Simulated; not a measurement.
# The alpha-In2Se3 ferroelectric layer bilayer (AB) between two gates

Aim: screening and gap of the neutral alpha-In2Se3 ferroelectric layer bilayer (AB) between oppositely charged gates.

Program: an electronic-structure code. Level of theory: plane-wave DFT, LDA, built-in PAW. Results are calculated unless marked as measured.

### Step 1. Set-up

The cell holds 10 atoms: 6 Se and 4 In. Cell: a = 4.100 Å, b = 4.100 Å, c = 65.387 Å, α = 90.0°, β = 90.0°, γ = 120.0°. Regions: layer 1: alpha-In2Se3 ferroelectric layer, 5 atoms (3 Se and 2 In); layer 2: alpha-In2Se3 ferroelectric layer, 5 atoms (3 Se and 2 In). Vacuum lies along c.

### Step 2. Relaxing the slab

The starting cell is a guess, so the in-plane lattice and the atoms are relaxed first, with the slab cut off from its images along the normal.

Input file input.yaml:

```yaml
crystal:
  lattice:
    - [4.1, 0.0, 0.0]
    - [-2.05, 3.5507041555, 0.0]
    - [0.0, 0.0, 65.3874187686]
  atoms:
    - { symbol: Se, position: [0.0, 0.0, 0.3685724326] }
    - { symbol: In, position: [0.3333333333, 0.6666666667, 0.3896766713] }
    - { symbol: Se, position: [0.3333333333, 0.6666666667, 0.4297455416] }
    - { symbol: In, position: [0.6666666667, 0.3333333333, 0.4571783066] }
    - { symbol: Se, position: [0.0, 0.0, 0.476295134] }
    - { symbol: Se, position: [0.6666666667, 0.3333333333, 0.523704866] }
    - { symbol: In, position: [0.0, 0.0, 0.5448091046] }
    - { symbol: Se, position: [0.0, 0.0, 0.5848779749] }
    - { symbol: In, position: [0.3333333333, 0.6666666667, 0.6123107399] }
    - { symbol: Se, position: [0.6666666667, 0.3333333333, 0.6314275674] }
  periodic: [true, true, false]
kpoints:
  mp_grid: { grid: [12, 12, 1] }
hamiltonian:
  xc: lda
scf:
  occupations: { method: fermi_dirac, width: 0.05 }
  convergence: { dr2_threshold: 1.0e-09 }
relax:
  f_tol: 0.004
  max_steps: 90
  cell: {}
output:
  write_potential: true
  write_density: true
  volumetric_format: npy
```

The run is started by

```console
$ dft run input.yaml --threads 4 --pin off --max-ram 12288MiB --backend cpu --events-out ev --progress --plain --runs-dir out
```

Numbers of over 12 decimals in the logs are rounded to 6 here.

What it wrote:

```text
Warning: relax.cell: scf.convergence.dr2_threshold = 1e-9 eV is looser than the 1.35289485882e-10 eV advised for a relaxation that steers and ends on the stress (1e-10 eV for each atom of the cell: 10, times the square of relax.cell.stress_2d_tol = 0.05 N/m over 27.2 Å (the atoms' height at the walk's start and 5 Å past either face), 1.839e-2 GPa, over a crystal's default 0.05). What an SCF threshold leaves in a stress goes as its square root, and in the free energy as the threshold itself, and one threshold admits the most on a small cell: [figures from the program's tests cut] Set scf.convergence.dr2_threshold to 1.35289485882e-10 eV or tighter. [rest of the remark cut]
Engine: dft, aarch64-unknown-linux-gnu
Pseudopotentials: kind: paw
Pseudopotential: Se, paw, valence charge 16, recommended cutoff 420 eV (normal), Se.paw
Pseudopotential: In, paw, valence charge 13, recommended cutoff 420 eV (normal), In.paw
Functional definition: SPW92
  exchange = slater_x
  correlation = pw_c
Crystal: 10 atoms, lattice volume = 951.903 Å³
Basis set: ecut = 420 eV, 18447 PW (Γ)
Bands: 89, of which v1, the nominal top of the filled ones, is band 74 counted from 1 (73 counted from 0)
Symmetry: 6 space group operations
Space group: P3m1 (ITA 156), of the structure as read, at distance tolerance 9.8e-5 Å
k-points: 19 of 144 (time reversal used)
Non-local potential: Se, projectors of the file, l = 0: 2, l = 1: 2, l = 2: 3, l = 3: 1
Non-local potential: In, projectors of the file, l = 0: 2, l = 1: 2, l = 2: 2, l = 3: 2
PAW form: soft (Blöchl's): semilocal exchange-correlation on the pseudo side does not see the compensation charge
PAW frozen core: Se, regenerated for the run's functional, and the local potential with it (the file was generated under x = pbe(κ = 0.804, μ = 0.219515), c = pbe(β = 0.066725))
PAW frozen core: In, regenerated for the run's functional, and the local potential with it (the file was generated under x = pbe(κ = 0.804, μ = 0.219515), c = pbe(β = 0.066725))
PAW one-centre angular grid: Se, 590 points (default); XC on 64 Gauss nodes
PAW one-centre angular grid: In, 590 points (default); XC on 64 Gauss nodes
Initial density: superposition of atomic densities (neutral atoms: chi_scale 0, normalization atom), corrected by the library's trained network
Initial wavefunctions: pseudopotential atomic-orbital guess
Functional: x = slater, c = lda
SCF iter   1: F=—  HF=-54132.132629 eV  |F-HF|=—  |Δ(HF+E_count)|=         —  Δρ=3.66e-3  dr2=5.10e-1  ethr=1.77e-3  ⟨swp⟩=9.6  Hψ=8038  notcnv=0  defer=72
preconditioner: auto → LDOS  [insulator: Δε(μ)=0.292 eV  Ē_g=13.245 eV  σ=0.050 eV  W_gap=0.79  n_scr=154 (ndim 8)  ℏωp=11.3 eV  f_vac=0.687  D(μ)=0.10/eV (n_scr^D=2)  ε∞_Penn≈1.7  β→1.0]
SCF iter   2: F=—  HF=-54132.277359 eV  |F-HF|=—  |Δ(HF+E_count)|=   1.45e-1  Δρ=4.21e-3  dr2=2.19e0  ethr=3.45e-4  ⟨swp⟩=4.1  Hψ=3261  notcnv=0  defer=162  recentre
SCF iter   3: F=—  HF=-54132.095416 eV  |F-HF|=—  |Δ(HF+E_count)|=   1.82e-1  Δρ=1.80e-3  dr2=2.62e-1  ethr=3.45e-4  ⟨swp⟩=4.6  Hψ=3504  notcnv=0  defer=149
SCF iter   4: F=—  HF=-54132.070439 eV  |F-HF|=—  |Δ(HF+E_count)|=   2.50e-2  Δρ=2.74e-4  dr2=1.71e-2  ethr=1.77e-4  ⟨swp⟩=2.9  Hψ=2457  notcnv=0  defer=152
SCF iter   5: F=—  HF=-54132.068628 eV  |F-HF|=—  |Δ(HF+E_count)|=   1.81e-3  Δρ=1.82e-4  dr2=2.46e-3  ethr=1.16e-5  ⟨swp⟩=2.5  Hψ=2405  notcnv=0  defer=150
SCF iter   6: F=—  HF=-54132.068406 eV  |F-HF|=—  |Δ(HF+E_count)|=   2.22e-4  Δρ=1.23e-4  dr2=1.30e-3  ethr=1.66e-6  ⟨swp⟩=2.5  Hψ=2032  notcnv=0  defer=150
SCF iter   7: F=—  HF=-54132.068305 eV  |F-HF|=—  |Δ(HF+E_count)|=   1.02e-4  Δρ=6.21e-5  dr2=3.82e-4  ethr=8.75e-7  ⟨swp⟩=2.2  Hψ=1929  notcnv=0  defer=150
SCF iter   8: F=—  HF=-54132.068270 eV  |F-HF|=—  |Δ(HF+E_count)|=   3.43e-5  Δρ=2.85e-5  dr2=1.39e-5  ethr=2.58e-7  ⟨swp⟩=2.1  Hψ=1743  notcnv=0  defer=150
SCF iter   9: F=—  HF=-54132.068271 eV  |F-HF|=—  |Δ(HF+E_count)|=   3.80e-7  Δρ=1.33e-5  dr2=2.97e-6  ethr=9.42e-9  ⟨swp⟩=2.5  Hψ=2637  notcnv=0  defer=150
SCF iter  10: F=—  HF=-54132.068332 eV  |F-HF|=—  |Δ(HF+E_count)|=   6.13e-5  Δρ=4.83e-6  dr2=1.64e-6  ethr=2.01e-9  ⟨swp⟩=2.9  Hψ=2818  notcnv=0  defer=153
SCF iter  11: F=—  HF=-54132.068332 eV  |F-HF|=—  |Δ(HF+E_count)|=   1.76e-7  Δρ=2.02e-6  dr2=6.96e-8  ethr=1.11e-9  ⟨swp⟩=2.7  Hψ=1962  notcnv=0  defer=153
SCF iter  12: F=—  HF=-54132.068332 eV  |F-HF|=—  |Δ(HF+E_count)|=   6.57e-9  Δρ=9.23e-7  dr2=1.08e-8  ethr=4.70e-11  ⟨swp⟩=2.8  Hψ=2559  notcnv=0  defer=153
SCF iter  13: F=—  HF=-54132.068332 eV  |F-HF|=—  |Δ(HF+E_count)|=   5.01e-9  Δρ=4.91e-7  dr2=1.21e-8  ethr=7.29e-12  ⟨swp⟩=2.8  Hψ=3039  notcnv=0  defer=153
SCF iter  14: F=-54132.068332 eV  HF=-54132.068332 eV  |F-HF|=1.79e-9  |Δ(HF+E_count)|=  3.06e-10  Δρ=1.97e-7  dr2=8.84e-10  ethr=1.00e-12  ⟨swp⟩=9.0  Hψ=11383  notcnv=0
SCF 1 converged in 14 iterations: F = -54132.068332 eV  dr2 = 8.84e-10
  greatest PAW one-centre occupation: 1.000 electrons in one spin orbital (limit 2), on the Se atom at site 4 (counted from 0), in its partial waves of l = 2
relax step   1: F+E_penalty+E_count = -54132.06833196 eV  Δ(F+E_penalty+E_count) = +0.000e0 eV  max|allowed force component| = 1.227e0 eV/Å  Δτ_max = 0.0000 Å  P = -8.869 N/m  Ω = 951.903 Å³  fix = [c, alpha, beta]  reactions: c -0.000 N/m  (14 SCF iters, accepted)
Crystal: 10 atoms, lattice volume = 926.092 Å³
Basis set: ecut = 420 eV, 18111 PW (Γ)
Initial density: handed on by an earlier stage of this run
Initial wavefunctions: those handed on with the density
iter 1 solved again at ethr=4.40e-4 eV; its pass at ethr=3.10e-3 eV (dr2=6.52e-1 eV) is discarded
SCF iter   1: F=—  HF=-54132.689965 eV  |F-HF|=—  |Δ(HF+E_count)|=         —  Δρ=3.30e-3  dr2=6.51e-1  ethr=4.40e-4  ⟨swp⟩=5.9  Hψ=8675  notcnv=0  defer=4
preconditioner: auto → LDOS  [insulator: Δε(μ)=0.225 eV  Ē_g=13.514 eV  σ=0.050 eV  W_gap=0.65  n_scr=154 (ndim 8)  ℏωp=11.4 eV  f_vac=0.691  D(μ)=0.15/eV (n_scr^D=2)  ε∞_Penn≈1.7  β→1.0]
SCF iter   2: F=—  HF=-54132.949856 eV  |F-HF|=—  |Δ(HF+E_count)|=   2.60e-1  Δρ=4.79e-3  dr2=1.10e1  ethr=4.40e-4  ⟨swp⟩=4.7  Hψ=4756  notcnv=0  defer=148  recentre
SCF iter   3: F=—  HF=-54132.648462 eV  |F-HF|=—  |Δ(HF+E_count)|=   3.01e-1  Δρ=1.96e-3  dr2=2.95e-1  ethr=4.40e-4  ⟨swp⟩=4.1  Hψ=2761  notcnv=0  defer=152
SCF iter   4: F=—  HF=-54132.625561 eV  |F-HF|=—  |Δ(HF+E_count)|=   2.29e-2  Δρ=6.51e-4  dr2=6.59e-2  ethr=1.99e-4  ⟨swp⟩=2.8  Hψ=2811  notcnv=0  defer=172
SCF iter   5: F=—  HF=-54132.621412 eV  |F-HF|=—  |Δ(HF+E_count)|=   4.15e-3  Δρ=3.62e-4  dr2=3.15e-2  ethr=4.45e-5  ⟨swp⟩=2.5  Hψ=2080  notcnv=0  defer=172
[...]
relax step   5: F+E_penalty+E_count = -54132.78508881 eV  Δ(F+E_penalty+E_count) = -1.174e-2 eV  max|allowed force component| = 6.714e-2 eV/Å  Δτ_max = 0.1419 Å  P = +0.194 N/m  Ω = 897.311 Å³  energy of the carried Pulay correction = +2.745e-3 eV  fix = [c, alpha, beta]  reactions: c +0.000 N/m  (13 SCF iters, accepted)
[...]
relax step   6: F+E_penalty+E_count = -54132.78593558 eV  Δ(F+E_penalty+E_count) = -8.468e-4 eV  max|allowed force component| = 7.099e-3 eV/Å  Δτ_max = 0.0326 Å  P = -0.044 N/m  Ω = 899.830 Å³  energy of the carried Pulay correction = +2.615e-3 eV  fix = [c, alpha, beta]  reactions: c -0.000 N/m  (10 SCF iters, accepted)
[...]
relax step   7: F+E_penalty+E_count = -54132.78610898 eV  Δ(F+E_penalty+E_count) = -1.734e-4 eV  max|allowed force component| = 1.959e-3 eV/Å  Δτ_max = 0.0115 Å  P = +0.008 N/m  Ω = 899.810 Å³  energy of the carried Pulay correction = +2.616e-3 eV  fix = [c, alpha, beta]  reactions: c +0.000 N/m  (10 SCF iters, accepted)
[...]
relax step   8: F+E_penalty+E_count = -54132.78612380 eV  Δ(F+E_penalty+E_count) = -1.482e-5 eV  max|allowed force component| = 1.900e-3 eV/Å  Δτ_max = 0.0062 Å  P = +0.004 N/m  Ω = 900.013 Å³  energy of the carried Pulay correction = +2.605e-3 eV  fix = [c, alpha, beta]  reactions: c +0.000 N/m  (9 SCF iters, accepted)
Initial wavefunctions: pseudopotential atomic-orbital guess (no wavefunctions were taken with the density)
iter 1 solved again at ethr=1.36e-7 eV; its pass at ethr=3.10e-3 eV (dr2=2.01e-4 eV) is discarded
SCF iter   1: F=—  HF=-54132.783318 eV  |F-HF|=—  |Δ(HF+E_count)|=         —  Δρ=3.33e-5  dr2=1.60e-6  ethr=1.36e-7  ⟨swp⟩=7.0  Hψ=16550  notcnv=0
preconditioner: auto → LDOS  [insulator: Δε(μ)=0.255 eV  Ē_g=13.608 eV  σ=0.050 eV  W_gap=0.85  n_scr=156 (ndim 8)  ℏωp=11.6 eV  f_vac=0.699  D(μ)=0.44/eV (n_scr^D=6)  ε∞_Penn≈1.7  β→1.0]
SCF iter   2: F=—  HF=-54132.783387 eV  |F-HF|=—  |Δ(HF+E_count)|=   6.91e-5  Δρ=1.00e-5  dr2=7.26e-7  ethr=1.08e-9  ⟨swp⟩=3.2  Hψ=3993  notcnv=0
SCF iter   3: F=—  HF=-54132.783386 eV  |F-HF|=—  |Δ(HF+E_count)|=   9.84e-7  Δρ=3.76e-6  dr2=5.16e-7  ethr=4.91e-10  ⟨swp⟩=2.5  Hψ=3297  notcnv=0
SCF iter   4: F=—  HF=-54132.783386 eV  |F-HF|=—  |Δ(HF+E_count)|=   8.69e-9  Δρ=3.09e-6  dr2=1.03e-6  ethr=3.49e-10  ⟨swp⟩=3.2  Hψ=2971  notcnv=0
SCF iter   5: F=—  HF=-54132.783386 eV  |F-HF|=—  |Δ(HF+E_count)|=   9.70e-8  Δρ=1.63e-6  dr2=2.12e-7  ethr=3.49e-10  ⟨swp⟩=1.9  Hψ=1796  notcnv=0
SCF iter   6: F=—  HF=-54132.783386 eV  |F-HF|=—  |Δ(HF+E_count)|=   2.54e-8  Δρ=4.49e-7  dr2=1.44e-8  ethr=1.43e-10  ⟨swp⟩=2.5  Hψ=2106  notcnv=0
SCF iter   7: F=-54132.783386 eV  HF=-54132.783386 eV  |F-HF|=5.60e-10  |Δ(HF+E_count)|=   2.21e-9  Δρ=1.74e-7  dr2=3.78e-10  ethr=1.00e-12  ⟨swp⟩=15.6  Hψ=14907  notcnv=0
SCF 9 converged in 7 iterations: F = -54132.783386 eV  dr2 = 3.78e-10
relax step   9: F+E_penalty+E_count = -54132.78338623 eV  Δ(F+E_penalty+E_count) = +2.738e-3 eV  max|allowed force component| = 1.963e-3 eV/Å  Δτ_max = 0.0000 Å  P = +0.005 N/m  Ω = 900.013 Å³  fix = [c, alpha, beta]  reactions: c +0.000 N/m  stress off target by 5.32e-3 N/m on what of the cell is left free  SCF on the basis re-selected at this cell (its energy is not comparable with the rows above)  (7 SCF iters)
basis re-selected at this cell: Δ(F+E_penalty+E_count) = +2.738e-3 eV, ΔP = +0.001 N/m vs the last step (what re-selecting the basis moved, of the pressure what is left beyond the Pulay correction that the steps carried, after the strain that the cell walked since its last selection, with what the two solves' SCF thresholds leave and, on support functions, any second-order correction that the steps lacked; it is no measure of the basis error at this ecutwfc). The dense FFT grid was sized anew with the basis: this SCF ran on 27×27×450 points, the steps before it on 30×30×450, so part of this shift can come from that change (see relax.cell in the input reference). [rest of the remark cut]
WARN: The output density's exchange-correlation potential varies sharply where the density is thin. Do not read a vacuum level from v_tot or v_xc, or from such a field of the output density. On a cell that repeats whose density bears no net charge and no dipole along the vacuum's axis use v_es (v_loc + v_h of the components); under efield.dipole_correction with no amplitude use v_es + v_field, which holds any externa [...]
SCF converged after 7 iterations
Free energy (F): -54132.783386 eV
Harris-Foulkes:  -54132.783386 eV  (|F-HF|=5.60e-10)
Internal energy: -54132.778770 eV  (E = F + TS)
E sigma→0 (E₀):  -54132.781078 eV
Entropy (-TS):   -0.004616 eV (-0.462 meV/atom)
Fermi energy:    -5.314181 eV
--- Per-component energies (eV) ---
  E_band       = -4507.972159
  E_kinetic    = 1694.373819
  E_local      = -1470475.039131  (includes V_loc(G=0)·N_el)
  E_nonlocal   = -2051.005769
  E_hartree    = 733629.422576
  E_xc         = -1474.449828
  E_vxc        = -994.164762  (∫ρ·V_xc dr)
  E_paw        = -27029.246640  (= ΣΔE_a)
  E_vpaw       = 59.018048  (= ΣTr[D̂ρ^β])
  E_aug_tail   = -0.003512  (compensation charges beyond the density's cutoff)
  E_ewald      = 711558.727396
  E_core_change = 14.442319  (= ΣΔE_core)
  E_smearing   = -0.004616  (= −TS)
  E_closure    = -0.000000  (closes the sum)
  Σ components = -54132.783386   (vs F -54132.783386, Δ=0.00e0)
--- Forces (eV/Å), atoms counted from 1 ---
  atom   1  Se     0.00000000    -0.00000000    -0.00076833
  atom   2  In     0.00000000     0.00000000     0.00216147
  atom   3  Se    -0.00000000    -0.00000000    -0.00092047
  atom   4  In     0.00000000     0.00000000     0.00083306
  atom   5  Se     0.00000000     0.00000000    -0.00045736
  atom   6  Se     0.00000000    -0.00000000     0.00000783
  atom   7  In     0.00000000     0.00000000     0.00055902
  atom   8  Se     0.00000000    -0.00000000     0.00066044
  atom   9  In    -0.00000000     0.00000000    -0.00026476
  atom  10  Se     0.00000000     0.00000000     0.00017096
  max |Σ_I F_I| component: 1.98e-3 eV/Å
--- 2D stress c σ (N/m, compression-positive) ---
        0.005321      -0.000000       0.000000
       -0.000000       0.005321       0.000000
        0.000000       0.000000       0.000000
  P = ½ c Tr σ = 0.0053 N/m
--- Band table (eV; the first three rows and the last of 19) ---
  k-point 0: bands = [... 70 lower, -5.8577, -5.8577, -5.5686, -5.5134, -5.5134, -4.7338, -3.7523, -3.3848, ... 11 higher]
  k-point 1: bands = [... 70 lower, -6.1974, -6.0394, -5.7805, -5.4544, -5.1728, -4.2902, -3.5668, -3.0198, ... 11 higher]
  k-point 2: bands = [... 70 lower, -6.3451, -6.3450, -6.1436, -5.4281, -4.6258, -3.7032, -3.4417, -2.6700, ... 11 higher]
  k-point 18: bands = [... 70 lower, -7.6265, -7.1718, -6.7101, -5.8118, -4.0517, -3.9096, -3.1427, -2.8938, ... 11 higher]
  the weakly bound empty levels are not read free of the cell's end (no_gap_told)
--- Relaxed structure (8 steps of the walk, 8 accepted, 1 SCFs on fresh bases) ---
  F+E_penalty+E_count = -54132.78338623 eV   max|allowed force component| = 1.963e-3 eV/Å   (the final SCF, on the basis selected at the relaxed cell)
  cell:  # Å, volume = 900.0134 Å³
    - [3.986686, 0, 0]
    - [-1.993343, 3.452572, 0]
    - [0, 0, 65.3874187686]
  atoms:
    - { symbol: Se, position: [2.681337157393958e-18, 5.362674314787916e-18, 0.376441] }
    - { symbol: In, position: [0.333333, 0.666667, 0.395272] }
    - { symbol: Se, position: [0.333333, 0.666667, 0.433512] }
    - { symbol: In, position: [0.666667, 0.333333, 0.458453] }
    - { symbol: Se, position: [7.973857531610096e-19, 1.5947715063220193e-18, 0.478635] }
    - { symbol: Se, position: [0.666667, 0.333333, 0.523196] }
    - { symbol: In, position: [-9.378599912104087e-19, -1.8757199824208173e-18, 0.542057] }
    - { symbol: Se, position: [-1.5587927054069882e-18, -3.1175854108139753e-18, 0.580303] }
    - { symbol: In, position: [0.333333, 0.666667, 0.605324] }
    - { symbol: Se, position: [0.666667, 0.333333, 0.625406] }
```

Wall time 7.1 min (4 threads of Arm Neoverse V2, shared host); peak memory 2.6 GiB; 28 min of CPU time.

Relaxation path:

```
step  energy less that of the first step (eV)  largest force component (eV/Å)  volume (Å³)
   1                                   0.0000                          1.2274       951.90
   2                                  -0.5512                          0.5290       926.09
   3                                  -0.6768                          0.3788       898.20
   4                                  -0.7050                          0.1399       897.47
   5                                  -0.7168                          0.0671       897.31
   6                                  -0.7176                          0.0071       899.83
   7                                  -0.7178                          0.0020       899.81
   8                                  -0.7178                          0.0019       900.01
  9*                                  -0.7151                          0.0020       900.01
```

Relaxation steps marked * repeat the geometry before them on a plane-wave basis chosen anew for their cell, so energy and pressure can jump there.

Forces are held to the 6 operations that the run works with; a distortion that breaks them can't arise in this run.

```
cell as run  before  after  change
      a (Å)   4.100  3.987  -2.8 %
      b (Å)   4.100  3.987  -2.8 %
```

The atoms that moved most (Å, along periodic axes as changes of fractional coordinates times the final cell, across vacuum about the mean position):

```
atom     dx     dy      dz  length
 Se1  0.000  0.000   0.515   0.515
 In9  0.000  0.000  -0.457   0.457
Se10  0.000  0.000  -0.394   0.394
 In2  0.000  0.000   0.366   0.366
 Se8  0.000  0.000  -0.299   0.299
 Se3  0.000  0.000   0.246   0.246
 In7  0.000  0.000  -0.180   0.180
 Se5  0.000  0.000   0.153   0.153
```

Numbers from this step:

- energy at zero smearing: -54132.7811 eV

The lattice constant a goes from 4.100 to 3.987 Å.

(Continued in part 2 of 3.)

[Logs are printed without paths, hosts, clocks, repeated set-up lines and the standing remarks that a program may print on its own settings, such as how far it seeks lower states.]

[Hosts, paths, dates, database ids (printed as entryN), source tags and the programs' standing remarks are cut or masked in the printed files.]

[Maps of the electrostatic potential energy from the program leave out the sawtooth potential of an applied field or a dipole correction, so their vacuum need not be flat; planar profiles and work functions include it.]
